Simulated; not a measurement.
# Barriers and T(E) in SiC/GaN/Hf

Aim: where the metal's Fermi level sits in the semiconductor's gap in SiC/GaN/Hf, and what the stack passes. The semiconductor is SiC zinc blende(111), undoped, with its far face capped by hydrogen, and the metal is Hf hcp(0001), with GaN zinc blende(111) between them (whole bilayers). After relaxation the nearest pair at the metal is Hf–Ga at 3.11 Å, at a slant. The common net has a side of 3.097 Å, which strains the semiconductor by +0.0 %, the layer between by -3.7 % and the metal by -3.2 %, against typed lattice constants near PBE's. The first steps treat the bulk crystals alone.

Program: an electronic-structure code. Level of theory: PBE DFT, plane waves, PAW files, in the first sound run; inputs show where later runs differ. Results are calculated unless marked as measured.

## (1) Set-up

Symmetry: F-43m, No. 216, cubic system. Conventional cell: a = 4.380 Å, b = 4.380 Å, c = 4.380 Å, α = 90.00°, β = 90.00°, γ = 90.00°. Nearest to Si lie 4 C at 1.90 Å. C has 4 Si at 1.90 Å nearest. Farther neighbours are not listed.

## (2) The strained electrode, 6 atoms, electrode SiC zinc blende(111)

The electrode is held to the junction's net and relaxed along the normal; its spacing is used for the ideal lead layers.

input.yaml

```yaml
crystal:
  lattice:
    - [3.097, 0.0, 0.0]
    - [-1.5485, 2.6820806755, 0.0]
    - [0.0, 0.0, 7.5866014998]
  atoms:
    - { symbol: Si, position: [0.0, 0.0, 0.0] }
    - { symbol: C, position: [0.0, 0.0, 0.25] }
    - { symbol: Si, position: [0.3333333333, 0.6666666667, 0.3333333333] }
    - { symbol: C, position: [0.3333333333, 0.6666666667, 0.5833333333] }
    - { symbol: Si, position: [0.6666666667, 0.3333333333, 0.6666666667] }
    - { symbol: C, position: [0.6666666667, 0.3333333333, 0.9166666667] }
kpoints:
  mp_grid: { grid: [12, 12, 4] }
scf:
  occupations: { method: fermi_dirac, width: 0.1 }
  max_iter: 150
hamiltonian:
  xc: pbe
relax:
  f_tol: 0.01
  max_steps: 40
  cell: { fix: [a, b, angles] }
```

Started as:

```
> dft run input.yaml --threads 4 --pin off --max-ram 16384MiB --backend cpu --events-out ev --progress --plain --runs-dir out
```

Numbers of over 12 decimals in the logs are rounded to 6 here.

The program printed:

```text
Engine: dft, aarch64-unknown-linux-gnu
Pseudopotentials: kind: paw
Pseudopotential: Si, paw, valence charge 4, recommended cutoff 420 eV (normal), Si.paw
Pseudopotential: C, paw, valence charge 4, recommended cutoff 420 eV (normal), C.paw
Functional definition: PBE
  parameter kappa = 0.804
  parameter beta = 0.066725
  exchange = pbe_x(kappa = kappa, mu = beta*pi^2/3)
  correlation = pbe_c(beta = beta)
Crystal: 6 atoms, lattice volume = 63.017 Å³
Basis set: ecut = 420 eV, 1225 PW (Γ), exchange–correlation on 48×48×108 points (8 copies of the dense FFT grid, shifted against one another)
Bands: 18, of which v1, the nominal top of the filled ones, is band 12 counted from 1 (11 counted from 0)
Symmetry: 18 space group operations
Space group: R3m (ITA 160), of the structure as read, at distance tolerance 4.0e-5 Å
k-points: 69 of 576 (time reversal used)
Non-local potential: Si, projectors of the file, l = 0: 2, l = 1: 2, l = 2: 2
Non-local potential: C, projectors of the file, l = 0: 2, l = 1: 2, l = 2: 1
PAW form: soft (Blöchl's): semilocal exchange-correlation on the pseudo side does not see the compensation charge
PAW one-centre angular grid: Si, 110 points (default); XC on 64 Gauss nodes
PAW one-centre angular grid: C, 110 points (default); XC on 64 Gauss nodes
Initial density: superposition of atomic densities (neutral atoms: chi_scale 0, normalization atom), corrected by the library's trained network
Initial wavefunctions: pseudopotential atomic-orbital guess
Functional: x = pbe(κ = 0.804, μ = 0.219515), c = pbe(β = 0.066725)
SCF iter   1: F=—  HF=-2661.480583 eV  |F-HF|=—  |Δ(HF+E_count)|=         —  Δρ=2.38e-3  dr2=3.80e-3  ethr=1.77e-3  ⟨swp⟩=5.7  Hψ=7146  notcnv=0
preconditioner: auto → none  [insulator: Δε(μ)=1.348 eV  Ē_g=11.854 eV  σ=0.100 eV  W_gap=1.00  n_scr=4 (ndim 8)  ℏωp=22.9 eV  f_vac=0.000  D(μ)=0.00/eV (n_scr^D=0)  ε∞_Penn≈4.7]
SCF iter   2: F=—  HF=-2661.480514 eV  |F-HF|=—  |Δ(HF+E_count)|=   6.86e-5  Δρ=5.54e-4  dr2=5.85e-5  ethr=1.58e-5  ⟨swp⟩=2.3  Hψ=2590  notcnv=0
SCF iter   3: F=—  HF=-2661.480679 eV  |F-HF|=—  |Δ(HF+E_count)|=   1.65e-4  Δρ=2.58e-4  dr2=1.20e-5  ethr=2.44e-7  ⟨swp⟩=2.8  Hψ=1980  notcnv=0
iter 4 did not close the SCF: its close was put off for the readings that it lacked (scf_convergence_deferred on its scf_iter line)
SCF iter   4: F=-2661.480725 eV  HF=-2661.480725 eV  |F-HF|=1.88e-7  |Δ(HF+E_count)|=   4.61e-5  Δρ=1.36e-5  dr2=5.17e-8  ethr=5.01e-8  ⟨swp⟩=2.0  Hψ=1946  notcnv=0
iter 5 did not close the SCF: its close was put off for the readings that it lacked (scf_convergence_deferred on its scf_iter line)
SCF iter   5: F=-2661.480725 eV  HF=-2661.480725 eV  |F-HF|=7.41e-10  |Δ(HF+E_count)|=   2.12e-7  Δρ=1.49e-6  dr2=9.24e-10  ethr=2.16e-10  ⟨swp⟩=2.0  Hψ=1968  notcnv=0
SCF iter   6: F=-2661.480725 eV  HF=-2661.480725 eV  |F-HF|=3.09e-11  |Δ(HF+E_count)|=  8.72e-10  Δρ=2.40e-7  dr2=2.16e-11  ethr=3.85e-12  ⟨swp⟩=1.4  Hψ=3467  notcnv=0
SCF 1 converged in 6 iterations: F = -2661.480725 eV  dr2 = 2.16e-11
  greatest PAW one-centre occupation: 0.643 electrons in one spin orbital (limit 2), on the C atom at site 5 (counted from 0), in its partial waves of l = 0
relax step   1: F+E_penalty+E_count = -2661.48072521 eV  Δ(F+E_penalty+E_count) = +0.000e0 eV  max|allowed force component| = 6.019e-4 eV/Å  Δτ_max = 0.0000 Å  P = -0.028 GPa  Ω = 63.017 Å³  fix = [a, b, alpha, beta, gamma]  reactions: a -0.015, b -0.015 GPa  (6 SCF iters, dr2 threshold 1.00e-7 eV, accepted)
Crystal: 6 atoms, lattice volume = 63.013 Å³
Initial density: handed on by an earlier stage of this run
Initial wavefunctions: those handed on with the density
iter 1 solved again at ethr=1.37e-9 eV; its pass at ethr=3.10e-3 eV (dr2=3.29e-7 eV) is discarded
SCF iter   1: F=—  HF=-2661.480711 eV  |F-HF|=—  |Δ(HF+E_count)|=         —  Δρ=2.20e-5  dr2=3.34e-7  ethr=1.37e-9  ⟨swp⟩=2.7  Hψ=6870  notcnv=0
preconditioner: auto → none  [insulator: Δε(μ)=1.373 eV  Ē_g=11.864 eV  σ=0.100 eV  W_gap=1.00  n_scr=4 (ndim 8)  ℏωp=22.9 eV  f_vac=0.000  D(μ)=0.00/eV (n_scr^D=0)  ε∞_Penn≈4.7]
SCF iter   2: F=—  HF=-2661.480735 eV  |F-HF|=—  |Δ(HF+E_count)|=   2.39e-5  Δρ=5.92e-6  dr2=1.72e-8  ethr=1.37e-9  ⟨swp⟩=2.0  Hψ=2070  notcnv=0
iter 3 did not close the SCF: its close was put off for the readings that it lacked (scf_convergence_deferred on its scf_iter line)
SCF iter   3: F=-2661.480735 eV  HF=-2661.480735 eV  |F-HF|=8.64e-11  |Δ(HF+E_count)|=   4.45e-9  Δρ=1.91e-6  dr2=1.30e-9  ethr=7.19e-11  ⟨swp⟩=2.1  Hψ=2054  notcnv=0
iter 4 did not close the SCF: its close was put off for the readings that it lacked (scf_convergence_deferred on its scf_iter line)
SCF iter   4: F=-2661.480735 eV  HF=-2661.480735 eV  |F-HF|=1.64e-11  |Δ(HF+E_count)|=  2.50e-11  Δρ=3.09e-7  dr2=2.37e-11  ethr=5.40e-12  ⟨swp⟩=2.0  Hψ=2072  notcnv=0
iter 5 did not close the SCF: its close was put off for the readings that it lacked (scf_convergence_deferred on its scf_iter line)
SCF iter   5: F=-2661.480735 eV  HF=-2661.480735 eV  |F-HF|=9.09e-13  |Δ(HF+E_count)|=  1.86e-11  Δρ=2.91e-8  dr2=3.26e-13  ethr=1.00e-12  ⟨swp⟩=1.0  Hψ=1242  notcnv=0
iter 6 did not close the SCF: its close was put off for the readings that it lacked (scf_convergence_deferred on its scf_iter line)
SCF iter   6: F=-2661.480735 eV  HF=-2661.480735 eV  |F-HF|=4.55e-13  |Δ(HF+E_count)|=  4.55e-13  Δρ=5.73e-9  dr2=1.10e-14  ethr=1.00e-12  ⟨swp⟩=1.0  Hψ=1242  notcnv=0
SCF iter   7: F=-2661.480735 eV  HF=-2661.480735 eV  |F-HF|=0.00e0  |Δ(HF+E_count)|=  1.36e-12  Δρ=1.24e-9  dr2=7.56e-16  ethr=1.00e-12  ⟨swp⟩=1.0  Hψ=2760  notcnv=0
SCF 2 converged in 7 iterations: F = -2661.480735 eV  dr2 = 7.56e-16
relax step   2: F+E_penalty+E_count = -2661.48073472 eV  Δ(F+E_penalty+E_count) = -9.504e-6 eV  max|allowed force component| = 1.022e-3 eV/Å  Δτ_max = 0.0000 Å  P = -0.011 GPa  Ω = 63.013 Å³  energy of the carried Pulay correction = +8.637e-6 eV  fix = [a, b, alpha, beta, gamma]  reactions: a -0.010, b -0.010 GPa  (7 SCF iters, dr2 threshold 7.10e-9 eV, accepted)
Initial wavefunctions: pseudopotential atomic-orbital guess (no wavefunctions were taken with the density)
iter 1 solved again at ethr=7.88e-8 eV; its pass at ethr=3.10e-3 eV (dr2=1.89e-5 eV) is discarded
SCF iter   1: F=—  HF=-2661.480711 eV  |F-HF|=—  |Δ(HF+E_count)|=         —  Δρ=4.10e-6  dr2=4.73e-9  ethr=7.88e-8  ⟨swp⟩=3.0  Hψ=10492  notcnv=0
eigensolver tolerance schedule: the retry pair's looser diagonalisation over-reported the residual by 3996.91 of it (diagonalisation noise at 0.11 of the residual, at the tolerance the schedule requests for it); recorded, not acted on — ethr = c·dr2/N_el stays at c = 1.0e-1
SCF iter   2: F=—  HF=-2661.480735 eV  |F-HF|=—  |Δ(HF+E_count)|=   2.40e-5  Δρ=2.24e-6  dr2=1.79e-9  ethr=1.97e-11  ⟨swp⟩=3.0  Hψ=2815  notcnv=0
SCF iter   3: F=—  HF=-2661.480735 eV  |F-HF|=—  |Δ(HF+E_count)|=  2.13e-10  Δρ=1.44e-6  dr2=6.54e-10  ethr=7.44e-12  ⟨swp⟩=1.0  Hψ=1242  notcnv=0
SCF iter   4: F=—  HF=-2661.480735 eV  |F-HF|=—  |Δ(HF+E_count)|=  4.27e-11  Δρ=9.20e-7  dr2=2.44e-10  ethr=2.73e-12  ⟨swp⟩=1.0  Hψ=1242  notcnv=0
SCF iter   5: F=—  HF=-2661.480735 eV  |F-HF|=—  |Δ(HF+E_count)|=  1.82e-12  Δρ=7.00e-7  dr2=1.37e-10  ethr=1.02e-12  ⟨swp⟩=1.0  Hψ=1242  notcnv=0
SCF iter   6: F=—  HF=-2661.480735 eV  |F-HF|=—  |Δ(HF+E_count)|=  9.09e-13  Δρ=5.39e-7  dr2=8.16e-11  ethr=1.00e-12  ⟨swp⟩=1.0  Hψ=1242  notcnv=0
iter 7 did not close the SCF: its close was put off for the readings that it lacked (scf_convergence_deferred on its scf_iter line)
SCF iter   7: F=-2661.480735 eV  HF=-2661.480735 eV  |F-HF|=1.82e-12  |Δ(HF+E_count)|=  9.09e-13  Δρ=2.86e-7  dr2=2.31e-11  ethr=1.00e-12  ⟨swp⟩=1.0  Hψ=1242  notcnv=0
iter 8 did not close the SCF: its close was put off for the readings that it lacked (scf_convergence_deferred on its scf_iter line)
SCF iter   8: F=-2661.480735 eV  HF=-2661.480735 eV  |F-HF|=4.55e-13  |Δ(HF+E_count)|=  9.09e-13  Δρ=1.04e-7  dr2=3.04e-12  ethr=1.00e-12  ⟨swp⟩=1.0  Hψ=1242  notcnv=0
iter 9 did not close the SCF: its close was put off for the readings that it lacked (scf_convergence_deferred on its scf_iter line)
SCF iter   9: F=-2661.480735 eV  HF=-2661.480735 eV  |F-HF|=4.55e-13  |Δ(HF+E_count)|=  9.09e-13  Δρ=3.64e-8  dr2=3.63e-13  ethr=1.00e-12  ⟨swp⟩=1.0  Hψ=1242  notcnv=0
iter 10 did not close the SCF: its close was put off for the readings that it lacked (scf_convergence_deferred on its scf_iter line)
SCF iter  10: F=-2661.480735 eV  HF=-2661.480735 eV  |F-HF|=1.36e-12  |Δ(HF+E_count)|=  4.55e-13  Δρ=3.81e-10  dr2=8.67e-17  ethr=1.00e-12  ⟨swp⟩=1.0  Hψ=1242  notcnv=0
SCF iter  11: F=-2661.480735 eV  HF=-2661.480735 eV  |F-HF|=9.09e-13  |Δ(HF+E_count)|=  9.09e-13  Δρ=4.02e-10  dr2=8.26e-17  ethr=1.00e-12  ⟨swp⟩=1.0  Hψ=2766  notcnv=0
SCF 3 converged in 11 iterations: F = -2661.480735 eV  dr2 = 8.26e-17
relax step   3: F+E_penalty+E_count = -2661.48073472 eV  Δ(F+E_penalty+E_count) = +2.274e-12 eV  max|allowed force component| = 1.022e-3 eV/Å  Δτ_max = 0.0000 Å  P = -0.012 GPa  Ω = 63.013 Å³  fix = [a, b, alpha, beta, gamma]  reactions: a -0.011, b -0.011 GPa  stress off target by 1.37e-2 GPa on what of the cell is left free  SCF on the basis re-selected at this cell (its energy is not comparable with the rows above)  (11 SCF iters)
basis re-selected at this cell: Δ(F+E_penalty+E_count) = +2.274e-12 eV, ΔP = -0.000 GPa vs the last step (what re-selecting the basis moved, of the pressure what is left beyond the Pulay correction that the steps carried, after the strain that the cell walked since its last selection, with what the two solves' SCF thresholds leave and, on support functions, any second-order correction that the steps lacked; it is no  [...]
SCF converged after 11 iterations
Free energy (F): -2661.480735 eV
Harris-Foulkes:  -2661.480735 eV  (|F-HF|=9.09e-13)
Internal energy: -2661.480680 eV  (E = F + TS)
E sigma→0 (E₀):  -2661.480708 eV
Entropy (-TS):   -0.000054 eV (-0.009 meV/atom)
Fermi energy:    10.071551 eV
--- Per-component energies (eV) ---
  E_band       = 82.509951
  E_kinetic    = 404.742827
  E_local      = -315.956988  (includes V_loc(G=0)·N_el)
  E_nonlocal   = 154.990211
  E_hartree    = 96.611039
  E_xc         = -315.708293
  E_vxc        = -327.066085  (∫ρ·V_xc dr)
  E_paw        = -1836.062422  (= ΣΔE_a)
  E_vpaw       = -27.422126  (= ΣTr[D̂ρ^β])
  E_aug_tail   = 0.000034  (compensation charges beyond the density's cutoff)
  E_ewald      = -850.097088
  E_smearing   = -0.000054  (= −TS)
  E_closure    = 0.000000  (closes the sum)
  Σ components = -2661.480735   (vs F -2661.480735, Δ=0.00e0)
--- Forces (eV/Å), atoms counted from 1 ---
  atom   1  Si    -0.00000000     0.00000000     0.00102225
  atom   2  C      0.00000000    -0.00000000    -0.00102214
  atom   3  Si    -0.00000000     0.00000000     0.00102225
  atom   4  C      0.00000000    -0.00000000    -0.00102214
  atom   5  Si    -0.00000000     0.00000000     0.00102225
  atom   6  C      0.00000000    -0.00000000    -0.00102214
  max |Σ_I F_I| component: 3.54e-7 eV/Å
--- Stress (GPa, compression-positive) ---
       -0.010601       0.000000      -0.000000
        0.000000      -0.010601      -0.000000
       -0.000000      -0.000000      -0.013740
  P = ⅓ Tr σ = -0.0116 GPa (-0.116 kbar)
--- Relaxed structure (2 steps of the walk, 2 accepted, 1 SCFs on fresh bases) ---
  F+E_penalty+E_count = -2661.48073472 eV   max|allowed force component| = 1.022e-3 eV/Å   (the final SCF, on the basis selected at the relaxed cell)
  cell:  # Å, volume = 63.0125 Å³
    - [3.097000, 0, 0]
    - [-1.548500, 2.682081, 0]
    - [0, 0, 7.586017]
  atoms:
    - { symbol: Si, position: [0, 0, -3.873759538431512e-6] }
    - { symbol: C, position: [0, 0, 0.250004] }
    - { symbol: Si, position: [0.333333, 0.666667, 0.333329] }
    - { symbol: C, position: [0.333333, 0.666667, 0.583337] }
    - { symbol: Si, position: [0.666667, 0.333333, 0.666663] }
    - { symbol: C, position: [0.666667, 0.333333, 0.916671] }
```

Wall time 5.8 s (4 threads of Arm Neoverse V2, shared host); peak memory 0.42 GiB; 22 s of CPU time.

Little changed from the start: no atom moved by 0.005 Å and no cell edge by 0.1 %.

This step gave:

* free energy: -2661.4807 eV
* Fermi energy: 10.07 eV
* pressure: -0.01165 GPa

## (3) The strained electrode, 2 atoms, electrode Hf hcp(0001)

System of this step: Hf. Symmetry: P6_3/mmc, No. 194, hexagonal system. The conventional cell has a = 3.097 Å, b = 3.097 Å, c = 5.164 Å, α = 90.00°, β = 90.00°, γ = 120.00°. Nearest to Hf lie 12 Hf at 3.10 to 3.14 Å.

The electrode is held to the junction's net and relaxed along the normal; its spacing is used for the ideal lead layers.

input.yaml, the sections that differ from step 2:

```yaml
crystal:
  lattice:
    - [3.097, 0.0, 0.0]
    - [-1.5485, 2.6820806755, 0.0]
    - [0.0, 0.0, 5.1637828125]
  atoms:
    - { symbol: Hf, position: [0.0, 0.0, 0.0] }
    - { symbol: Hf, position: [0.3333333333, 0.6666666667, 0.5] }
kpoints:
  mp_grid: { grid: [12, 12, 6] }
# scf, hamiltonian, relax: as in step 2
```

The program printed:

```text
[...]
Crystal: 2 atoms, lattice volume = 42.892 Å³
Basis set: ecut = 420 eV, 833 PW (Γ), exchange–correlation on 48×48×72 points (8 copies of the dense FFT grid, shifted against one another)
Bands: 32, of which v1, the nominal top of the filled ones, is band 26 counted from 1 (25 counted from 0)
Symmetry: 24 space group operations
[...]
k-points: 76 of 864
[...]
SCF iter   1: F=—  HF=-31442.681874 eV  |F-HF|=—  |Δ(HF+E_count)|=         —  Δρ=3.05e-3  dr2=1.90e-3  ethr=1.77e-3  ⟨swp⟩=4.4  Hψ=8009  notcnv=0
[...]
SCF iter   6: F=-31442.682110 eV  HF=-31442.682110 eV  |F-HF|=7.49e-10  |Δ(HF+E_count)|=   3.29e-7  Δρ=1.27e-5  dr2=3.70e-8  ethr=1.92e-10  ⟨swp⟩=5.0  Hψ=9736  notcnv=0
SCF 1 converged in 6 iterations: F = -31442.682110 eV  dr2 = 3.70e-8
[...]
relax step   1: F+E_penalty+E_count = -31442.68210953 eV  Δ(F+E_penalty+E_count) = +0.000e0 eV  max|allowed force component| = 1.203e-16 eV/Å  Δτ_max = 0.0000 Å  P = +5.771 GPa  Ω = 42.892 Å³  fix = [a, b, alpha, beta, gamma]  reactions: a +7.989, b +7.989 GPa  (6 SCF iters, dr2 threshold 1.00e-7 eV, accepted)
Crystal: 2 atoms, lattice volume = 43.425 Å³
Basis set: ecut = 420 eV, 869 PW (Γ), exchange–correlation on 48×48×72 points (8 copies of the dense FFT grid, shifted against one another)
[...]
SCF iter   5: F=-31442.682272 eV  HF=-31442.682272 eV  |F-HF|=1.37e-9  |Δ(HF+E_count)|=   3.50e-7  Δρ=9.31e-6  dr2=2.52e-8  ethr=3.85e-10  ⟨swp⟩=4.5  Hψ=9115  notcnv=0
SCF 2 converged in 5 iterations: F = -31442.682272 eV  dr2 = 2.52e-8
relax step   2: F+E_penalty+E_count = -31442.68227229 eV  Δ(F+E_penalty+E_count) = -1.628e-4 eV  max|allowed force component| = 5.227e-16 eV/Å  Δτ_max = 0.0000 Å  P = +4.279 GPa  Ω = 43.425 Å³  energy of the carried Pulay correction = -1.584e-4 eV  fix = [a, b, alpha, beta, gamma]  reactions: a +6.971, b +6.971 GPa  (5 SCF iters, dr2 threshold 2.00e-7 eV, accepted)
Crystal: 2 atoms, lattice volume = 43.184 Å³
[...]
SCF iter   4: F=-31442.683201 eV  HF=-31442.683202 eV  |F-HF|=1.09e-7  |Δ(HF+E_count)|=   1.73e-6  Δρ=2.91e-5  dr2=1.96e-7  ethr=3.85e-10  ⟨swp⟩=3.3  Hψ=11333  notcnv=0
SCF 3 converged in 4 iterations: F = -31442.683201 eV  dr2 = 1.96e-7
relax step   3: F+E_penalty+E_count = -31442.68320148 eV  Δ(F+E_penalty+E_count) = -9.292e-4 eV  max|allowed force component| = 7.401e-17 eV/Å  Δτ_max = 0.0000 Å  P = +4.942 GPa  Ω = 43.184 Å³  energy of the carried Pulay correction = -8.690e-5 eV  fix = [a, b, alpha, beta, gamma]  reactions: a +7.427, b +7.427 GPa  (4 SCF iters, dr2 threshold 2.00e-7 eV, accepted)
[...]
SCF iter   7: F=-31442.683288 eV  HF=-31442.683288 eV  |F-HF|=7.28e-12  |Δ(HF+E_count)|=    0.00e0  Δρ=1.52e-8  dr2=8.13e-14  ethr=1.00e-12  ⟨swp⟩=5.5  Hψ=11140  notcnv=0
SCF 4 converged in 7 iterations: F = -31442.683288 eV  dr2 = 8.13e-14
relax step   4: F+E_penalty+E_count = -31442.68328787 eV  Δ(F+E_penalty+E_count) = -8.639e-5 eV  max|allowed force component| = 3.238e-17 eV/Å  Δτ_max = 0.0000 Å  P = +4.942 GPa  Ω = 43.184 Å³  fix = [a, b, alpha, beta, gamma]  reactions: a +7.427, b +7.427 GPa  stress off target by 2.68e-2 GPa on what of the cell is left free  SCF on the basis re-selected at this cell (its energy is not comparable with the rows above)  (7 SCF iters)
basis re-selected at this cell: Δ(F+E_penalty+E_count) = -8.639e-5 eV, ΔP = +0.000 GPa vs the last step (what re-selecting the basis moved, of the pressure what is left beyond the Pulay correction that the steps carried, after the strain that the cell walked since its last selection, with what the two solves' SCF thresholds leave and, on support functions, any second-order correction that the steps lacked; it is no m [...]
SCF converged after 7 iterations
Free energy (F): -31442.683288 eV
[...]
Internal energy: -31442.623834 eV  (E = F + TS)
E sigma→0 (E₀):  -31442.653561 eV
Entropy (-TS):   -0.059454 eV (-29.727 meV/atom)
Fermi energy:    20.649192 eV
[...]
--- Stress (GPa, compression-positive) ---
        7.426951       0.000000       0.000000
        0.000000       7.426951       0.000000
        0.000000       0.000000      -0.026826
  P = ⅓ Tr σ = 4.9424 GPa (49.424 kbar)
--- Relaxed structure (3 steps of the walk, 3 accepted, 1 SCFs on fresh bases) ---
[...]
cell:  # Å, volume = 43.1840 Å³
    - [3.097000, 0, 0]
    - [-1.548500, 2.682081, 0]
    - [0, 0, 5.198882]
  atoms:
    - { symbol: Hf, position: [9.251858539620026e-18, -5.0885221963063406e-17, 0] }
    - { symbol: Hf, position: [0.333333, 0.666667, 0.5] }
```

Elapsed: 4.6 s, on 4 threads; peak memory 0.4 GiB.

Step by step:

| step | energy less that of the first step (eV) | largest force component (eV/Å) | pressure (GPa) | volume (Å³) |
| --- | --- | --- | --- | --- |
| 1 | 0.0000 | 0.0000 | 5.77 | 42.89 |
| 2 | -0.0002 | 0.0000 | 4.28 | 43.43 |
| 3 | -0.0011 | 0.0000 | 4.94 | 43.18 |
| 4* | -0.0012 | 0.0000 | 4.94 | 43.18 |

Relaxation steps marked * repeat the geometry before them on a plane-wave basis chosen anew for their cell, so energy and pressure can jump there.

Forces are held to the 24 operations that the run works with; a distortion that breaks them can't arise in this run.

| conventional cell, symmetrised | before | after | change |
| --- | --- | --- | --- |
| a (Å) | 3.097 | 3.097 | -0.0 % |
| b (Å) | 3.097 | 3.097 | -0.0 % |
| c (Å) | 5.164 | 5.199 | +0.7 % |
| volume (Å³/atom) | 21.45 | 21.59 | +0.7 % |

The relaxed structure:

```cif
data_structure
_symmetry_space_group_name_H-M 'P 1'
_symmetry_Int_Tables_number 1
_cell_length_a 3.0970
_cell_length_b 3.0970
_cell_length_c 5.1989
_cell_angle_alpha 90.000
_cell_angle_beta 90.000
_cell_angle_gamma 120.000
_cell_volume 43.18
loop_
_atom_site_label
_atom_site_type_symbol
_atom_site_fract_x
_atom_site_fract_y
_atom_site_fract_z
_atom_site_occupancy
Hf1 Hf 0.00000 0.00000 0.00000 1
Hf2 Hf 0.33333 0.66667 0.50000 1
```

Numbers from this step:

* free energy: -31442.6833 eV
* Fermi energy: 20.65 eV
* pressure: 4.942 GPa

(Continued in part 2 of 5.)

[Logs are printed without paths, hosts, clocks, repeated set-up lines and the standing remarks that a program may print on its own settings, such as how far it seeks lower states.]

[Hosts, paths, dates, database ids (printed as entryN), source tags and the programs' standing remarks are cut or masked in the printed files.]
